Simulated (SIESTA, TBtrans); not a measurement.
**21 atomic layers of ZnSe(001), Se-terminated, between Ag(100) leads (relaxed at zero bias, lead layers held): electron transport**

Which level of theory is enough for the transmission of 21 atomic layers of ZnSe(001), Se-terminated, between Ag(100) leads (relaxed at zero bias, lead layers held)? The current runs along the third cell vector; the first and last atoms are layers of the leads.

Main program and level: SIESTA 5.4.2 and TBtrans 5.4.2; PBE, numerical atomic orbitals (DZP), PseudoDojo norm-conserving files converted to PSML; other levels are named step by step, in the first sound run; inputs show where later runs differ.

## (1) The structure

The cell holds 47 atoms: 26 Ag, 11 Se and 10 Zn. Its edges and angles: a = 4.150 Å, b = 4.150 Å, c = 56.568 Å, α = 90.0°, β = 90.0°, γ = 90.0°. Regions: left electrode layer, 8 atoms (8 Ag); scattering region, 31 atoms (10 Ag, 11 Se and 10 Zn); right electrode layer, 8 atoms (8 Ag). The structure's axis is c.

## (2) Relaxing the channel

Contact distances set the coupling to the leads, so they are relaxed before any transport step; the lead layers are held so that they stay copies of the electrode cell.

File RELAX.fdf:

```
SystemLabel RELAX
NumberOfAtoms 47
NumberOfSpecies 3
%block ChemicalSpeciesLabel
  1 47 Ag
  2 34 Se
  3 30 Zn
%endblock ChemicalSpeciesLabel
LatticeConstant 1.0 Ang
%block LatticeVectors
  4.150000 0.000000 0.000000
  0.000000 4.150000 0.000000
  0.000000 0.000000 56.567674
%endblock LatticeVectors
AtomicCoordinatesFormat Ang
%block AtomicCoordinatesAndAtomicSpecies
  0.000000 0.000000 1.037500 1
  2.075000 2.075000 1.037500 1
  2.075000 0.000000 3.112500 1
  0.000000 2.075000 3.112500 1
  0.000000 0.000000 5.187500 1
  2.075000 2.075000 5.187500 1
  2.075000 0.000000 7.262500 1
  0.000000 2.075000 7.262500 1
  0.000000 0.000000 9.337500 1
  2.075000 2.075000 9.337500 1
  2.075000 0.000000 11.412500 1
  0.000000 2.075000 11.412500 1
  0.000000 0.000000 13.186556 2
  2.075000 0.000000 14.592534 3
  2.075000 2.075000 15.998512 2
  0.000000 2.075000 17.404490 3
  0.000000 0.000000 18.810468 2
  2.075000 0.000000 20.216447 3
  2.075000 2.075000 21.622425 2
  0.000000 2.075000 23.028403 3
  0.000000 0.000000 24.434381 2
  2.075000 0.000000 25.840359 3
  2.075000 2.075000 27.246337 2
  0.000000 2.075000 28.652315 3
  0.000000 0.000000 30.058293 2
  2.075000 0.000000 31.464271 3
  2.075000 2.075000 32.870249 2
  0.000000 2.075000 34.276227 3
  0.000000 0.000000 35.682205 2
  2.075000 0.000000 37.088184 3
  2.075000 2.075000 38.494162 2
  0.000000 2.075000 39.900140 3
  0.000000 0.000000 41.306118 2
  2.075000 0.000000 43.080174 1
  0.000000 2.075000 43.080174 1
  0.000000 0.000000 45.155174 1
  2.075000 2.075000 45.155174 1
  2.075000 0.000000 47.230174 1
  0.000000 2.075000 47.230174 1
  0.000000 0.000000 49.305174 1
  2.075000 2.075000 49.305174 1
  2.075000 0.000000 51.380174 1
  0.000000 2.075000 51.380174 1
  0.000000 0.000000 53.455174 1
  2.075000 2.075000 53.455174 1
  2.075000 0.000000 55.530174 1
  0.000000 2.075000 55.530174 1
%endblock AtomicCoordinatesAndAtomicSpecies
XC.Functional GGA
XC.Authors PBE
PAO.BasisSize DZP
PAO.EnergyShift 0.01 Ry
PAO.SplitNorm 0.15
Mesh.Cutoff 200 Ry
ElectronicTemperature 1200 K
Spin non-polarized
MaxSCFIterations 100
SCF.MustConverge false
SCF.DM.Tolerance 0.001
SCF.H.Tolerance 0.01 eV
SCF.Mixer.Method Pulay
SCF.Mixer.Weight 0.1
SCF.Mixer.History 8
WriteMullikenPop 1
%block kgrid.MonkhorstPack
  3 0 0 0.0
  0 3 0 0.0
  0 0 1 0.0
%endblock kgrid.MonkhorstPack
MD.TypeOfRun Broyden
MD.Steps 14
MD.MaxForceTol 0.1 eV/Ang
MD.MaxDispl 0.15 Ang
Geometry.Must.Converge false
WriteForces true
WriteMDXmol true
%block Geometry.Constraints
  atom [1 -- 8]
  atom [40 -- 47]
%endblock Geometry.Constraints
```

On the command line:

```sh
$ OMP_NUM_THREADS=1 mpirun -n 4 siesta RELAX.fdf > relax.out
```

Output:

```text
[set-up: chosen lines alone; mixer, timer, moment and ruler lines and repeats of a warning are left out throughout]
                           *  WELCOME TO SIESTA  *
reinit: Reading from file RELAX.fdf
reinit: System Label: RELAX
Semicore shell(s) with  8 electrons included in the valence for Ag
Semicore shell(s) with 10 electrons included in the valence for Se
Semicore shell(s) with  8 electrons included in the valence for Zn
%block PAO.Basis                 # Define Basis set
# WARNING: This information might be incomplete!
Ag                    5                    # Species label, number of l-shells
 n=4   0   1                         # n, l, Nzeta
   2.481
   1.000
 n=5   0   2                         # n, l, Nzeta
   6.899      5.057
   1.000      1.000
 n=4   1   1                         # n, l, Nzeta
   2.799
   1.000
 n=5   1   1                         # n, l, Nzeta
   6.899
   1.000
 n=4   2   2                         # n, l, Nzeta
   4.369      2.859
   1.000      1.000
Se                    4                    # Species label, number of l-shells
 n=4   0   2                         # n, l, Nzeta
   4.566      3.195
   1.000      1.000
 n=4   1   2                         # n, l, Nzeta
   5.831      4.139
   1.000      1.000
 n=3   2   1                         # n, l, Nzeta
   2.360
   1.000
 n=4   2   1                         # n, l, Nzeta
   5.831
   1.000
Zn                    5                    # Species label, number of l-shells
 n=3   0   1                         # n, l, Nzeta
   2.063
   1.000
 n=4   0   2                         # n, l, Nzeta
   5.524      3.917
   1.000      1.000
 n=3   1   1                         # n, l, Nzeta
   2.281
   1.000
 n=4   1   1                         # n, l, Nzeta
   5.524
   1.000
 n=3   2   2                         # n, l, Nzeta
   3.525      2.132
   1.000      1.000
%endblock PAO.Basis
siesta: System type = bulk
initatomlists: Number of atoms, orbitals, and projectors:     47   882   846
redata: Spin configuration                          = none
redata: Mesh Cutoff                                 =   200.0000 Ry
redata: Max. number of SCF Iter                     =      100
Total number of electrons:   870.000000
siesta: k-grid: Number of k-points = 5
  [ 1 -- 8 ]
  [ 40 -- 47 ]
                        Begin Broyden opt. move =      0
Attempting to read DM from file... Failed...
InitMesh: MESH = 36 x 36 x 486 = 629856
InitMesh: Mesh cutoff (required, used) =   200.000   204.004 Ry
[...]
iscf     Eharris(eV)        E_KS(eV)     FreeEng(eV)     dDmax    Ef(eV) dHmax(eV)
   scf:    1  -201729.399748  -202431.755534  -202432.889768  1.524188 -0.120686 85.902738
   scf:    2   -25192.927781  -144298.055220  -144299.932123  4.631751  0.830554**********
   scf:    3  -200497.907842  -202560.571706  -202560.963710  4.766406 -0.759403 72.880535
   scf:    4  -202477.716395  -202655.285906  -202655.810620  0.150374 -0.843132 66.856342
   scf:    5  -202835.604395  -202770.421123  -202770.928256  0.448184 -1.534762 17.820646
   scf:    6  -202614.940069  -202725.885386  -202726.325159  0.136735 -1.691450 61.146387
   scf:    7  -202790.566798  -202786.187863  -202786.654331  0.126111 -1.823687  6.795171
   scf:    8  -202787.675592  -202787.008738  -202787.477064  0.016929 -1.842397  6.238971
   scf:    9  -202789.690824  -202788.837481  -202789.301088  0.066780 -1.978167  4.789871
   scf:   10  -202788.887435  -202788.987693  -202789.449947  0.025077 -2.035001  3.844226
   scf:   11  -202788.324135  -202788.746189  -202789.211210  0.023086 -2.176381  4.325193
   scf:   12  -202789.224072  -202789.220129  -202789.684180  0.039580 -2.210167  1.592631
[... 49 or more further cycles, with the geometry moves between them ...]
   scf:    3  -203334.089252  -202700.691112  -202701.102692 20.588597 -2.504184 73.332892
   scf:    4  -202800.181439  -202779.381003  -202779.807701  0.204698 -2.342073 25.381177
   scf:    5  -202784.527406  -202786.883479  -202787.334927  0.030492 -2.369801 13.698762
   scf:    6  -202787.896308  -202789.119185  -202789.578556  0.018217 -2.356709  4.497358
   scf:    7  -202789.442301  -202789.353910  -202789.818500  0.006406 -2.322379  1.807441
   scf:    8  -202789.381413  -202789.370340  -202789.834756  0.002825 -2.306797  1.533818
   scf:    9  -202789.418722  -202789.402999  -202789.867900  0.002490 -2.299819  0.643247
   scf:   10  -202789.396715  -202789.400382  -202789.865422  0.000561 -2.300629  0.781851
   scf:   11  -202789.407946  -202789.408324  -202789.873714  0.001713 -2.296625  0.076027
   scf:   12  -202789.408557  -202789.408557  -202789.874005  0.001060 -2.297666  0.032082
   scf:   13  -202789.408583  -202789.408573  -202789.874021  0.000090 -2.297657  0.016108
   scf:   14  -202789.408630  -202789.408602  -202789.874032  0.000177 -2.297719  0.008353
SCF Convergence by DM+H criterion
max |DM_out - DM_in|         :     0.0001768794
max |H_out - H_in|      (eV) :     0.0083527763
SCF cycle converged after 14 iterations
[...]
siesta: E_KS(eV) =          -202789.4086
[...]
Max    0.093765    constrained
[...]
outcoor: Relaxed atomic coordinates (Ang):
[...]
siesta: Final energy (eV):
siesta:  Band Struct. =  -30434.332778
siesta:       Kinetic =   86281.218657
siesta:       Hartree =  212561.849961
siesta:         Edftu =       0.000000
siesta:       Eso     =       0.000000
siesta:    Ext. field =       0.000000
siesta:         Exch. =  -28172.159878
siesta:         Corr. =   -1587.785295
siesta:     Bulk bias =       0.000000
siesta:   Exch.-corr. =  -29759.945173
siesta:  Ion-electron = -516125.348162
siesta:       Ion-ion =   44252.816114
siesta:       Ekinion =       0.000000
siesta: D3 dispersion =       0.000000
siesta:         Total = -202789.408602
siesta:         Fermi =      -2.297719
[...]
WARNING: BASIS_ENTHALPY and BASIS_HARRIS_ENTHALPY files are deprecated. They will be removed in future releases.
[...]
Job completed
Job completed
```

Wall time 6.6 min (4 MPI ranks of Arm Neoverse V1, shared host); peak memory 1.1 GiB.

Step by step:

| step | energy less that of the first step (eV) |
| --- | --- |
| 1 | 0.0000 |
| 2 | -0.0309 |
| 3 | -0.1005 |
| 4 | -0.1119 |

The atoms that moved most (Å):

| atom | dx | dy | dz | length |
| --- | --- | --- | --- | --- |
| Ag11 | 0.000 | 0.000 | -0.122 | 0.122 |
| Ag35 | 0.000 | 0.000 | 0.121 | 0.121 |
| Se33 | 0.000 | 0.000 | -0.069 | 0.069 |
| Zn32 | 0.000 | 0.000 | -0.068 | 0.068 |
| Se13 | 0.000 | 0.000 | 0.068 | 0.068 |
| Zn14 | 0.000 | 0.000 | 0.065 | 0.065 |
| Ag9 | 0.000 | 0.000 | -0.027 | 0.027 |
| Ag36 | 0.000 | 0.000 | 0.026 | 0.026 |

Numbers from this step:

```yaml
free_energy: -202789.8740 eV
fermi_energy: -2.298 eV
orbitals: 882
largest_force_component_on_a_free_atom: 0.09377 eV/Å
geometry_steps: 5
```

The path lists 4 of the run's 5 geometries; the energy of the last one is missing from the table. From the first geometry to the last the energy changes by -0.135 eV.

## (3) Bulk run of the lead

This step: PBE, numerical atomic orbitals (DZP), PseudoDojo norm-conserving files converted to PSML; periodic bulk run (SIESTA 5.4.2).

System of this step: principal layer of the lead. The cell holds 8 atoms: 8 Ag. Cell: a = 4.150 Å, b = 4.150 Å, c = 8.300 Å, α = 90.0°, β = 90.0°, γ = 90.0°. The structure's axis is c.

First the electrode alone: a periodic run of one principal layer, saved for the self-energies. Its Fermi level is the reference for all that follows.

File ELEC.fdf:

```
SystemLabel ELEC
NumberOfAtoms 8
NumberOfSpecies 3
%block ChemicalSpeciesLabel
  1 47 Ag
  2 34 Se
  3 30 Zn
%endblock ChemicalSpeciesLabel
LatticeConstant 1.0 Ang
%block LatticeVectors
  4.150000 0.000000 0.000000
  0.000000 4.150000 0.000000
  0.000000 0.000000 8.300000
%endblock LatticeVectors
AtomicCoordinatesFormat Ang
%block AtomicCoordinatesAndAtomicSpecies
  0.000000 0.000000 1.037500 1
  2.075000 2.075000 1.037500 1
  2.075000 0.000000 3.112500 1
  0.000000 2.075000 3.112500 1
  0.000000 0.000000 5.187500 1
  2.075000 2.075000 5.187500 1
  2.075000 0.000000 7.262500 1
  0.000000 2.075000 7.262500 1
%endblock AtomicCoordinatesAndAtomicSpecies
XC.Functional GGA
XC.Authors PBE
PAO.BasisSize DZP
PAO.EnergyShift 0.01 Ry
PAO.SplitNorm 0.15
Mesh.Cutoff 300 Ry
ElectronicTemperature 300 K
Spin non-polarized
MaxSCFIterations 200
SCF.MustConverge true
SCF.DM.Tolerance 0.0001
SCF.H.Tolerance 0.001 eV
SCF.Mixer.Method Pulay
SCF.Mixer.Weight 0.05
SCF.Mixer.History 10
WriteMullikenPop 1
%block kgrid.MonkhorstPack
  6 0 0 0.0
  0 6 0 0.0
  0 0 12 0.0
%endblock kgrid.MonkhorstPack
Diag.ParallelOverK true
TS.HS.Save true
TS.DE.Save true
```

On the command line:

```sh
$ OMP_NUM_THREADS=1 mpirun -n 4 siesta ELEC.fdf > periodic.lead.out
```

Output:

```text
[set-up: chosen lines alone; mixer, timer, moment and ruler lines and repeats of a warning are left out throughout]
                           *  WELCOME TO SIESTA  *
reinit: Reading from file ELEC.fdf
reinit: System Label: ELEC
Semicore shell(s) with  8 electrons included in the valence for Ag
Semicore shell(s) with 10 electrons included in the valence for Se
Semicore shell(s) with  8 electrons included in the valence for Zn
%block PAO.Basis                 # Define Basis set
# WARNING: This information might be incomplete!
Ag                    5                    # Species label, number of l-shells
 n=4   0   1                         # n, l, Nzeta
   2.481
   1.000
 n=5   0   2                         # n, l, Nzeta
   6.899      5.057
   1.000      1.000
 n=4   1   1                         # n, l, Nzeta
   2.799
   1.000
 n=5   1   1                         # n, l, Nzeta
   6.899
   1.000
 n=4   2   2                         # n, l, Nzeta
   4.369      2.859
   1.000      1.000
Se                    4                    # Species label, number of l-shells
 n=4   0   2                         # n, l, Nzeta
   4.566      3.195
   1.000      1.000
 n=4   1   2                         # n, l, Nzeta
   5.831      4.139
   1.000      1.000
 n=3   2   1                         # n, l, Nzeta
   2.360
   1.000
 n=4   2   1                         # n, l, Nzeta
   5.831
   1.000
Zn                    5                    # Species label, number of l-shells
 n=3   0   1                         # n, l, Nzeta
   2.063
   1.000
 n=4   0   2                         # n, l, Nzeta
   5.524      3.917
   1.000      1.000
 n=3   1   1                         # n, l, Nzeta
   2.281
   1.000
 n=4   1   1                         # n, l, Nzeta
   5.524
   1.000
 n=3   2   2                         # n, l, Nzeta
   3.525      2.132
   1.000      1.000
%endblock PAO.Basis
siesta: System type = bulk
initatomlists: Number of atoms, orbitals, and projectors:      8   152   144
redata: Spin configuration                          = none
redata: Mesh Cutoff                                 =   300.0000 Ry
redata: Max. number of SCF Iter                     =      200
Total number of electrons:   152.000000
siesta: k-grid: Number of k-points = 240
Attempting to read DM from file... Failed...
InitMesh: MESH = 48 x 48 x 90 = 207360
InitMesh: Mesh cutoff (required, used) =   300.000   324.961 Ry
[...]
iscf     Eharris(eV)        E_KS(eV)     FreeEng(eV)     dDmax    Ef(eV) dHmax(eV)
   scf:    1   -33626.765966   -33702.367965   -33702.377704  1.337438 -0.231572 13.179161
   scf:    2   -33720.193649   -33711.501987   -33711.512047  0.179377 -0.526206 11.363731
   scf:    3   -33748.043763   -33737.054961   -33737.061455  0.850529 -1.933627  0.555335
   scf:    4   -33736.408120   -33736.864621   -33736.870431  0.087527 -2.103785  1.002022
   scf:    5   -33737.217442   -33737.090571   -33737.097038  0.108393 -2.141066  0.178286
   scf:    6   -33737.091818   -33737.094392   -33737.100808  0.011917 -2.100508  0.074583
   scf:    7   -33737.095800   -33737.095522   -33737.101974  0.007305 -2.106330  0.007785
mix: Pulay -- inversion failed, > SVD [rank/size] 3 / 6
   scf:    8   -33737.095524   -33737.095523   -33737.101975  0.000057 -2.106058  0.007202
   scf:    9   -33737.095532   -33737.095528   -33737.101979  0.000145 -2.106015  0.005878
   scf:   10   -33737.095534   -33737.095531   -33737.101982  0.000119 -2.105980  0.004802
   scf:   11   -33737.095535   -33737.095533   -33737.101983  0.000097 -2.105953  0.003923
   scf:   12   -33737.095536   -33737.095535   -33737.101985  0.000100 -2.105977  0.003268
   scf:   13   -33737.095541   -33737.095539   -33737.101987  0.000335 -2.105829  0.000022
   scf:   14   -33737.095539   -33737.095539   -33737.101987  0.000000 -2.105829  0.000021
SCF Convergence by DM+H criterion
max |DM_out - DM_in|         :     0.0000002941
max |H_out - H_in|      (eV) :     0.0000211428
SCF cycle converged after 14 iterations
[...]
siesta: E_KS(eV) =           -33737.0955
[...]
Max    0.000479    constrained
[...]
siesta: Final energy (eV):
siesta:  Band Struct. =   -4818.943454
siesta:       Kinetic =   11528.622797
siesta:       Hartree =    7948.866836
siesta:         Edftu =       0.000000
siesta:       Eso     =       0.000000
siesta:    Ext. field =       0.000000
siesta:         Exch. =   -4763.548441
siesta:         Corr. =    -275.729129
siesta:     Bulk bias =       0.000000
siesta:   Exch.-corr. =   -5039.277570
siesta:  Ion-electron =  -28027.602796
siesta:       Ion-ion =  -20147.704805
siesta:       Ekinion =       0.000000
siesta: D3 dispersion =       0.000000
siesta:         Total =  -33737.095539
siesta:         Fermi =      -2.105829
[...]
WARNING: BASIS_ENTHALPY and BASIS_HARRIS_ENTHALPY files are deprecated. They will be removed in future releases.
[...]
Mulliken Atomic Populations:
Atom #   charge [q] valence [e]  Species
     1    -0.000000   19.000000  Ag
     2     0.000000   19.000000  Ag
     3    -0.000000   19.000000  Ag
     4     0.000000   19.000000  Ag
     5    -0.000000   19.000000  Ag
     6     0.000000   19.000000  Ag
     7    -0.000000   19.000000  Ag
     8     0.000000   19.000000  Ag
--------------------
 Total     0.000000
[...]
Job completed
Job completed
```

It took 26 s on 4 MPI ranks; peak memory 0.83 GiB.

Numbers from this step:

- free energy: -33737.1020 eV
- Fermi energy: -2.106 eV
- orbitals: 152
- largest coupling past the next principal layer: 0 eV

SIESTA lists orbital radii in bohr. The longest on the lead's atoms, 6.90 bohr, is 3.65 Å, so two such orbitals overlap up to 7.30 Å; the nearest atoms of layers two apart are 10.58 Å apart. The projectors of the pseudopotentials let the Hamiltonian reach a little farther than the overlap.

The open system couples each principal layer to its neighbours alone. The stored Hamiltonian has no element past the next layer.

(Continued in part 2 of 3.)

[Logs are printed without paths, hosts, clocks, repeated set-up lines and the standing remarks that a program may print on its own settings, such as how far it seeks lower states.]

[Hosts, paths, dates, database ids (printed as entryN), source tags and the programs' standing remarks are cut or masked in the printed files.]

[The hand estimate by Mott's formula is printed only where it lies within 25 % of the full integral.]
